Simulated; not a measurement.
# Simulated STM of Pt(110)-(1x2)-Cu surface alloy, part 2 of 3

Aim: Tersoff-Hamann images and vacuum spectra of Pt(110)-(1x2)-Cu surface alloy.

Plane-wave DFT, PBE, built-in PAW (the session's first sound run).

So far, work function, upper face (eV): step 2 (relaxing the slab) 4.96.

## 3. Band densities for the images

This step: plane-wave DFT, PBE, built-in PAW; Tersoff-Hamann images.

In the Tersoff-Hamann model the current follows the density of the states between the Fermi level and the bias, at the tip's place. That density is a faint tail, so the mesh is dense, empty bands are added and converged tightly, and narrow windows give the spectrum.

Contents of input.yaml:

```yaml
crystal:
  lattice:
    - [7.84, 0.0, 0.0]
    - [0.0, 2.7718585823, 0.0]
    - [0.0, 0.0, 22.8437171645]
  atoms:
    - { symbol: Pt, position: [0.0, 0.0, 0.3720935581] }
    - { symbol: Pt, position: [0.5, 0.0, 0.3720935581] }
    - { symbol: Pt, position: [0.25, 0.5, 0.4327636006] }
    - { symbol: Pt, position: [0.75, 0.5, 0.4327636006] }
    - { symbol: Pt, position: [0.0, 0.0, 0.4937651231] }
    - { symbol: Pt, position: [0.5, 0.0, 0.4968579329] }
    - { symbol: Pt, position: [0.2606792606, 0.5, 0.563797227] }
    - { symbol: Pt, position: [0.7393207394, 0.5, 0.563797227] }
    - { symbol: Pt, position: [0.0, 0.0, 0.6112830036] }
    - { symbol: Cu, position: [0.5, 0.0, 0.612938556] }
kpoints:
  mp_grid: { grid: [8, 22, 1] }
hamiltonian:
  xc: pbe
scf:
  occupations: { method: fermi_dirac, width: 0.05 }
  convergence: { dr2_threshold: 1.0e-09 }
  n_extra_bands: 22
efield:
  axis: 3
  dipole_correction: true
  ramp_position: 0.97
  ramp_width: 0.06
output:
  band_densities:
    - { e_range: [-0.05, 0] }
    - { e_range: [-0.4, 0] }
    - { e_range: [-1.2, 0] }
    - { e_range: [0, 0.05] }
    - { e_range: [0, 0.4] }
    - { e_range: [0, 1.2] }
    - { e_range: [-2.0, -1.8] }
    - { e_range: [-1.8, -1.6] }
    - { e_range: [-1.6, -1.4] }
    - { e_range: [-1.4, -1.2] }
    - { e_range: [-1.2, -1.0] }
    - { e_range: [-1.0, -0.8] }
    - { e_range: [-0.8, -0.6] }
    - { e_range: [-0.6, -0.4] }
    - { e_range: [-0.4, -0.2] }
    - { e_range: [-0.2, 0.0] }
    - { e_range: [0.0, 0.2] }
    - { e_range: [0.2, 0.4] }
    - { e_range: [0.4, 0.6] }
    - { e_range: [0.6, 0.8] }
    - { e_range: [0.8, 1.0] }
    - { e_range: [1.0, 1.2] }
    - { e_range: [1.2, 1.4] }
    - { e_range: [1.4, 1.6] }
    - { e_range: [1.6, 1.8] }
    - { e_range: [1.8, 2.0] }
  band_residual_tolerance: 0.0001
  dos: { projected: true, e_range: [-5, 4] }
  write_potential: true
  write_density: true
  volumetric_format: npy
```

On the command line:

```bash
> dft run input.yaml --threads 4 --pin off --max-ram 6144MiB --backend cpu --events-out ev --progress --plain --runs-dir out
```

Numbers of over 12 decimals in the logs are rounded to 6 here.

Log:

```text
[...]
Crystal: 10 atoms, lattice volume = 496.425 Å³
Basis set: ecut = 420 eV, 9739 PW (Γ)
Bands: 113, of which v1, the nominal top of the filled ones, is band 91 counted from 1 (90 counted from 0)
Symmetry: 4 space group operations
[...]
k-points: 60 of 176
[...]
SCF iter   1: F=—  HF=-119327.910770 eV  |F-HF|=—  |Δ(HF+E_count)|=         —  Δρ=9.69e-3  dr2=3.65e0  ethr=1.77e-3  p=0.018 e·Å  D=6.48e-3 V/Å  ΔV_dip=-0.15 eV  dr2_dipole=8.87e-1  V_vac-E_F(+/−)=4.84/4.98 eV  ⟨swp⟩=7.9  Hψ=28781  notcnv=0  defer=399
[...]
SCF iter  15: F=-119327.823088 eV  HF=-119327.823088 eV  |F-HF|=4.66e-10  |Δ(HF+E_count)|=   4.21e-9  Δρ=2.48e-7  dr2=5.52e-10  ethr=1.00e-12  p=0.043 e·Å  D=1.57e-2 V/Å  ΔV_dip=-0.36 eV  dr2_dipole=6.53e-11  V_vac-E_F(+/−)=4.95/5.31 eV  ⟨swp⟩=20.3  Hψ=28482  notcnv=0
SCF 1 converged in 15 iterations: F = -119327.823088 eV  dr2 = 5.52e-10
[...]
SCF converged after 15 iterations
Free energy (F): -119327.823088 eV
[...]
Internal energy: -119327.674177 eV  (E = F + TS)
E sigma→0 (E₀):  -119327.748632 eV
Entropy (-TS):   -0.148911 eV (-14.891 meV/atom)
Fermi energy:    3.126555 eV
Dipole field:    D = 0.015675 V/Å  (p = 0.043004 e·Å, saw-weighted, corrected)
Work function:   Φ+ = 4.9516 eV   Φ− = 5.3097 eV
[...]
--- Band table (eV; the first three rows and the last of 60) ---
  k-point 0: bands = [... 87 lower, 2.7635, 2.7903, 2.8017, 3.0492, 3.0529, 3.1412, 3.1464, 3.1711, ... 18 higher]
  k-point 1: bands = [... 87 lower, 2.6365, 2.7201, 2.8299, 2.9852, 3.0242, 3.0764, 3.1815, 3.3014, ... 18 higher]
  k-point 2: bands = [... 87 lower, 2.6511, 2.6565, 2.6967, 2.7766, 2.9514, 3.1309, 3.1441, 3.3025, ... 18 higher]
  k-point 59: bands = [... 87 lower, 3.4368, 3.4539, 3.4682, 4.9476, 5.0989, 5.1231, 5.3314, 6.2848, ... 18 higher]
--- Band densities, each state counted as filled ---
  window                                       electrons  max residual (eV)  cut levels
  e_range: [-0.05, 0]                           0.784091             4.2e-6           0
  e_range: [-0.4, 0]                            6.886364             4.2e-6           0
  e_range: [-1.2, 0]                           21.931818             4.2e-6           0
  e_range: [0, 0.05]                            1.215909             9.2e-6           0
  e_range: [0, 0.4]                             5.761364             2.7e-5           0
  e_range: [0, 1.2]                             8.443182             4.7e-5           0
  e_range: [-2, -1.8]                           3.840909             2.4e-6           0
  e_range: [-1.8, -1.6]                         3.079545             2.6e-6           0
  e_range: [-1.6, -1.4]                         4.738636             2.2e-6           0
  e_range: [-1.4, -1.2]                         3.522727             2.2e-6           0
  e_range: [-1.2, -1]                           3.829545             2.7e-6           0
  e_range: [-1, -0.8]                           3.500000             2.5e-6           0
  e_range: [-0.8, -0.6]                         3.852273             2.6e-6           0
  e_range: [-0.6, -0.4]                         3.863636             2.7e-6           0
  e_range: [-0.4, -0.2]                         3.568182             2.7e-6           0
  e_range: [-0.2, 0]                            3.318182             4.2e-6           0
  e_range: [0, 0.2]                             3.772727             2.7e-5           0
  e_range: [0.2, 0.4]                           1.988636             2.7e-5           0
  e_range: [0.4, 0.6]                           0.863636             2.6e-5           0
  e_range: [0.6, 0.8]                           0.625000             3.8e-5           0
  e_range: [0.8, 1]                             0.590909             4.7e-5           0
  e_range: [1, 1.2]                             0.602273             3.4e-5           0
  e_range: [1.2, 1.4]                           0.500000             4.9e-5           0
  e_range: [1.4, 1.6]                           0.693182             4.5e-5           0
  e_range: [1.6, 1.8]                           0.556818             3.7e-5           0
  e_range: [1.8, 2]                             0.909091             4.9e-5           0
```

Wall time 2.1 min (4 threads of AMD EPYC 7B13 (Zen 3), shared host); peak memory 3.7 GiB.

Reading the cycles: dr2 is the Hartree energy of the density residual (eV), the measure of convergence; HF is the Harris–Foulkes estimate of the energy, which meets the free energy F at convergence.

This step gave:

```
energy at zero smearing        : -119327.7486 eV
work function, upper face      : 4.952 eV
work function, lower face      : 5.310 eV
dipole along the normal        : 0.04300 e·Å
decay constant at -0.05 V      : 1.163 Å⁻¹
decay constant at -0.4 V       : 1.179 Å⁻¹
decay constant at -1.2 V       : 1.235 Å⁻¹
decay constant at +0.05 V      : 1.146 Å⁻¹
decay constant at +0.4 V       : 1.154 Å⁻¹
decay constant at +1.2 V       : 1.152 Å⁻¹
step between the vacuum levels : -0.3581 eV
```

Tip height over the top atom over a1 and a2. Constant current at the density 2.878e-04 e/Å^3, sample bias +1.2 V.

Ten even steps from '0' (2.77 Å) to '9' (3.26 Å):
```
999764211123344332111246799
998764211123344332111246789
998764210123344332101246789
998754210122344322101245789
988753200112333321100235788
887653100012333321000135678
887643100012333321000134678
887643100012333321000134678
877642100012333321000124677
877642100012333321000124677
877642100012333321000124677
887643100012333321000134678
887643100012333321000134678
887653100012333321000135678
988753200112333321100235788
998754210122344322101245789
998764210123344332101246789
998764211123344332111246789
999764211123344332111246799
999764211123344332111246799
```
Columns: a1 from 0 to 0.963; rows upwards: a2 from 0 to 0.95.

Tip height over the top atom over a1 and a2. Constant current at the density 2.883e-06 e/Å^3, sample bias +1.2 V.

Ten even steps from '0' (4.91 Å) to '9' (5.13 Å):
```
999764310000000000001346799
999764310000000000001346799
998764310000000000001346789
998764310000000000001346789
998764310000000000001346789
998764310000000000001346789
998764210000000000001246789
998764210000000000001246789
998764210000000000001246789
998754210000000000001245789
998764210000000000001246789
998764210000000000001246789
998764210000000000001246789
998764310000000000001346789
998764310000000000001346789
998764310000000000001346789
998764310000000000001346789
999764310000000000001346799
999764310000000000001346799
999864310000000000001346899
```
Columns: a1 from 0 to 0.963; rows upwards: a2 from 0 to 0.95.

Tip height over the top atom over a1 and a2. Constant current at the density 2.412e-05 e/Å^3, sample bias -0.05 V.

Values in Å, 12 rows by 16 columns, each cell a mean:
```
3.42 3.36 3.23 2.97 2.65 2.38 2.33 2.39 2.41 2.37 2.33 2.47 2.79 3.10 3.29 3.40
3.41 3.35 3.22 2.97 2.64 2.37 2.32 2.37 2.39 2.35 2.31 2.46 2.78 3.09 3.28 3.39
3.40 3.34 3.21 2.95 2.63 2.35 2.29 2.35 2.36 2.32 2.29 2.44 2.76 3.08 3.27 3.38
3.39 3.33 3.19 2.94 2.61 2.33 2.26 2.31 2.33 2.29 2.26 2.42 2.75 3.06 3.25 3.36
3.38 3.32 3.18 2.93 2.59 2.31 2.24 2.28 2.30 2.26 2.24 2.40 2.73 3.05 3.24 3.35
3.38 3.31 3.18 2.92 2.59 2.30 2.23 2.27 2.28 2.25 2.23 2.40 2.73 3.04 3.24 3.35
3.38 3.32 3.18 2.92 2.59 2.31 2.23 2.28 2.29 2.26 2.24 2.40 2.73 3.05 3.24 3.35
3.39 3.33 3.19 2.93 2.60 2.32 2.25 2.30 2.31 2.28 2.26 2.41 2.74 3.06 3.25 3.36
3.40 3.34 3.20 2.95 2.62 2.34 2.28 2.33 2.35 2.31 2.28 2.43 2.76 3.07 3.26 3.37
3.41 3.35 3.21 2.96 2.64 2.36 2.31 2.36 2.38 2.34 2.31 2.45 2.77 3.09 3.28 3.38
3.42 3.36 3.22 2.97 2.65 2.38 2.33 2.38 2.40 2.36 2.32 2.46 2.78 3.09 3.28 3.39
3.42 3.36 3.23 2.98 2.65 2.39 2.34 2.39 2.41 2.37 2.33 2.47 2.79 3.10 3.29 3.40
```
Columns: a1 from 0 to 0.963; rows upwards: a2 from 0 to 0.95.

Tip height over the top atom over a1 and a2. Constant current at the density 1.075e-04 e/Å^3, sample bias -0.4 V.

Ten even steps from '_' (2.65 Å) to '@' (3.30 Å):
```
@@@@@@%%**==::......--==++++++++==--......::==**%%@@@@
@@@@@@%%**==::......::====++++====::......::==**%%@@@@
@@@@%%##**==::..__..::====++++====::..__..::==**##%%@@
@@@@%%##**==::..__..::--==++++==--::..__..::==**##%%@@
@@@@%%##**==::____..::--==++++==--::..____::==**##%%@@
@@@@%%##++==::____..::--========--::..____::==++##%%@@
@@%%%%##++--..____..::--========--::..____..--++##%%%%
%%%%%%**++--..______::--========--::______..--++**%%%%
%%%%##**++--..______::--========--::______..--++**##%%
%%%%##**++--..______::--========--::______..--++**##%%
%%%%##**++--..______::--========--::______..--++**##%%
%%%%%%**++--..______::--========--::______..--++**%%%%
@@%%%%##++--..____..::--========--::..____..--++##%%%%
@@@@%%##++==::____..::--========--::..____::==++##%%@@
@@@@%%##**==::____..::--==++++==--::..____::==**##%%@@
@@@@%%##**==::..__..::--==++++==--::..__..::==**##%%@@
@@@@%%##**==::..__..::====++++====::..__..::==**##%%@@
@@@@@@%%**==::......::====++++====::......::==**%%@@@@
@@@@@@%%**==::......--==++++++++==--......::==**%%@@@@
@@@@@@%%**==--......--==++++++++==--......--==**%%@@@@
```
Columns: a1 from 0 to 0.963; rows upwards: a2 from 0 to 0.95.

Density over a1 and a2. Constant height 5 Å over the top atom, sample bias +0.05 V.

Ten even steps from '_' (2.45 × 1e-7 e/Å³) to '@' (5.93 × 1e-7 e/Å³):
```
@@@@%%##**==--::..____________________..::--==**##%%@@
@@@@%%##**==--::..____________________..::--==**##%%@@
@@@@%%##**==--::..____________________..::--==**##%%@@
@@@@%%##**==--::..____________________..::--==**##%%@@
@@@@%%##**==--::..____________________..::--==**##%%@@
@@@@%%##**==--::..____________________..::--==**##%%@@
@@@@%%##**==--::..____________________..::--==**##%%@@
@@@@%%##**==--::..____________________..::--==**##%%@@
@@@@%%##**==--::..____________________..::--==**##%%@@
@@@@%%##**==--::..____________________..::--==**##%%@@
@@@@%%##**==--::..____________________..::--==**##%%@@
@@@@%%##**==--::..____________________..::--==**##%%@@
@@@@%%##**==--::..____________________..::--==**##%%@@
@@@@%%##**==--::..____________________..::--==**##%%@@
@@@@%%##**==--::..____________________..::--==**##%%@@
@@@@%%##**==--::..____________________..::--==**##%%@@
@@@@%%##**==--::..____________________..::--==**##%%@@
@@@@%%##**==--::..____________________..::--==**##%%@@
@@@@%%##**==--::..____________________..::--==**##%%@@
@@@@%%##**==--::..____________________..::--==**##%%@@
```
Columns: a1 from 0 to 0.963; rows upwards: a2 from 0 to 0.95.

Local density of states 4 A over the top atom against energy, zero at the Fermi level; values in e/(Å³ eV):

| energy (eV) | mean over the cell | over Cu (atom 10) | over Pt (atom 9) |
| --- | --- | --- | --- |
| -1.90 | 6.0e-6 | 4.6e-6 | 9.8e-6 |
| -1.70 | 3.3e-6 | 2.5e-6 | 5.0e-6 |
| -1.50 | 9.5e-6 | 9.9e-6 | 1.0e-5 |
| -1.30 | 7.9e-6 | 1.0e-5 | 8.6e-6 |
| -1.10 | 1.2e-5 | 1.7e-5 | 1.3e-5 |
| -0.90 | 6.1e-6 | 7.6e-6 | 9.8e-6 |
| -0.70 | 1.1e-5 | 1.5e-5 | 1.7e-5 |
| -0.50 | 9.5e-6 | 1.0e-5 | 1.2e-5 |
| -0.30 | 8.7e-6 | 8.2e-6 | 1.8e-5 |
| -0.10 | 4.3e-5 | 3.8e-5 | 7.0e-5 |
| -0.03 | 4.9e-5 | 1.2e-5 | 1.2e-4 |
| 0.03 | 7.6e-5 | 4.9e-5 | 1.4e-4 |
| 0.10 | 5.1e-5 | 2.9e-5 | 9.8e-5 |
| 0.30 | 2.5e-5 | 2.2e-5 | 4.0e-5 |
| 0.50 | 2.0e-5 | 2.0e-5 | 2.7e-5 |
| 0.70 | 2.2e-5 | 2.3e-5 | 2.8e-5 |
| 0.90 | 9.8e-6 | 1.2e-5 | 1.3e-5 |
| 1.10 | 2.2e-5 | 2.6e-5 | 2.5e-5 |
| 1.30 | 7.1e-6 | 7.7e-6 | 9.5e-6 |
| 1.50 | 2.6e-5 | 3.3e-5 | 2.9e-5 |
| 1.70 | 9.5e-5 | 1.1e-4 | 1.1e-4 |
| 1.90 | 1.6e-4 | 1.7e-4 | 1.7e-4 |

States from 0 to 0.4 eV. Planar mean of the window's density against height over the top atom:

| height over the top atom (Å) | planar mean of the window's density (e/Å³) |
| --- | --- |
| 1.50 | 0.00369 |
| 1.75 | 0.00223 |
| 2.00 | 0.00131 |
| 2.25 | 7.7e-4 |
| 2.50 | 4.5e-4 |
| 2.75 | 2.6e-4 |
| 3.00 | 1.5e-4 |
| 3.25 | 8.5e-5 |
| 3.50 | 4.8e-5 |
| 3.75 | 2.7e-5 |
| 4.00 | 1.5e-5 |
| 4.25 | 8.5e-6 |
| 4.50 | 4.8e-6 |
| 4.75 | 2.7e-6 |
| 5.00 | 1.5e-6 |
| 5.25 | 8.2e-7 |
| 5.50 | 4.5e-7 |
| 5.75 | 2.5e-7 |
| 6.00 | 1.4e-7 |
| 6.25 | 7.7e-8 |
| 6.50 | 4.3e-8 |
| 6.75 | 2.4e-8 |
| 7.00 | 1.4e-8 |

Projected DOS per atom over height of the atomic layer and energy from the Fermi level. Layers: Pt2 Pt2 Pt2 Pt2 CuPt from below.

Ten even steps from '_' (0.15 states/eV) to '@' (3.08 states/eV), each cell a mean:
```
__________
__________
__________
__________
__________
__________
__________
__________
..__..____
**++++----
%%++==++==
##++--****
**==--++%%
##======@@
##::==--@@
**====++%%
++======++
++++++**++
==++--++--
==**==++--
--++--==::
..==----..
```
Columns: height of the atomic layer (Å) from 8.5 to 14.0 (not evenly spaced); rows upwards: energy from the Fermi level (eV) from -4.97 to 3.92.

Band density in the ca plane at fractional y = 0.000, with atoms of Pt and Cu within 0.2 Å of it.

Ten steps, logarithmic in the rise over the least value, from '0' (0.000 Å⁻³) to '9' (0.077 Å⁻³), each cell a mean:
```
01246778762268888623677675421000000000000000
01234567531145665411356554311000000000000000
00122344210012342100123332210000000000000000
00011221001110110000001111100000000000000000
00001110011110000011000000000000000000000000
00001110011110000011100000000000000000000000
00011221101110000001100000000000000000000000
00013444310012222100001110000000000000000000
00124676651035546410024311000000000000000000
00135777863047767630268631000000000000000000
00135778863057777630279731000000000000000000
00135777762046657520146421000000000000000000
00123565531024434310002110000000000000000000
00012332110111111100000000000000000000000000
00001111011110000001100000000000000000000000
00000110011110000011000000000000000000000000
00001111011110000000000111000000000000000000
00112232100101221000012222110000000000000000
00123456420124554200235443210000000000000000
01235677652257777522566565321000000000000000
01246878873379889724787776421000000000000000
```
Columns run along c (16.0 Å, from fractional 0.26 to 0.96 of the cell), rows up along a (7.8 Å). Atoms in or near the plane, at fractional coordinates: Pt at (0.37, 0.00), Pt at (0.37, 0.50), Pt at (0.49, 0.00), Pt at (0.50, 0.50), Pt at (0.61, 0.00), Cu at (0.61, 0.50).

Band density in the ca plane at fractional y = 0.000, with atoms of Pt and Cu within 0.2 Å of it.

Ten steps, logarithmic in the rise over the least value, from '0' (0.0 Å⁻³) to '9' (1.0 Å⁻³), each cell a mean:
```
00124667651146776412576654210000000000000000
00013466530024664201355543100000000000000000
00011233210002442100123321100000000000000000
00001111000000111000001110000000000000000000
00000000001100000001000000000000000000000000
00000000001000000001100000000000000000000000
00001111000000010000000000000000000000000000
00012344210001332100001100000000000000000000
00124566641023564310024211000000000000000000
00236777863146667630268642100000000000000000
00246888873157778630379842100000000000000000
00135677752035665420146421000000000000000000
00123455420012453100002110000000000000000000
00011222100000121000000000000000000000000000
00000110000000000000000000000000000000000000
00000000001100000001100000000000000000000000
00000110000100000000000000000000000000000000
00001222100001221000012211000000000000000000
00012355420013553100244432100000000000000000
00123566641135775312566653200000000000000000
00124667752157777513676664210000000000000000
```
Columns run along c (16.0 Å, from fractional 0.26 to 0.96 of the cell), rows up along a (7.8 Å). Atoms in or near the plane, at fractional coordinates: Pt at (0.37, 0.00), Pt at (0.37, 0.50), Pt at (0.49, 0.00), Pt at (0.50, 0.50), Pt at (0.61, 0.00), Cu at (0.61, 0.50).

Band density in the ca plane at fractional y = 0.000, with atoms of Pt and Cu within 0.2 Å of it.

Ten steps, logarithmic in the rise over the least value, from '0' (0.0 Å⁻³) to '9' (8.2 Å⁻³), each cell a mean:
```
00012455531023443101454542000000000000000000
00002344420012442100243431000000000000000000
00001222100001121000011211000000000000000000
00000000000000000000000000000000000000000000
00000000000000000000000000000000000000000000
00000000000000000000000000000000000000000000
00000000000000000000000000000000000000000000
00001222100000121000001100000000000000000000
00012344420002342100134321000000000000000000
00013455541023444310368731000000000000000000
00013555541024444310379841000000000000000000
00012455531012443200256531000000000000000000
00001233210001231000012210000000000000000000
00000111000000010000000000000000000000000000
00000000000000000000000000000000000000000000
00000000000000000000000000000000000000000000
00000000000000000000000000000000000000000000
00000111000000110000001110000000000000000000
00001233310001332000123321000000000000000000
00012455530013443101354432000000000000000000
00012455531023443201455432000000000000000000
```
Columns run along c (16.0 Å, from fractional 0.26 to 0.96 of the cell), rows up along a (7.8 Å). Atoms in or near the plane, at fractional coordinates: Pt at (0.37, 0.00), Pt at (0.37, 0.50), Pt at (0.49, 0.00), Pt at (0.50, 0.50), Pt at (0.61, 0.00), Cu at (0.61, 0.50).

By hand: a state at energy E under a flat barrier decays with κ = 0.512 √(barrier in eV) Å⁻¹. For the window at +0.05 V the mean barrier is 4.95 − (+0.03) = 4.93 eV, so κ = 1.14 Å⁻¹ for states at the zone centre; the fit gives 1.15 Å⁻¹. The two agree.

Over the biases and setpoints the corrugation runs from 0.21 to 1.2 Å.

(Continued in part 3 of 3.)

[Logs are printed without paths, hosts, clocks, repeated set-up lines and the standing remarks that a program may print on its own settings, such as how far it seeks lower states.]

[Hosts, paths, dates, database ids (printed as entryN), source tags and the programs' standing remarks are cut or masked in the printed files.]
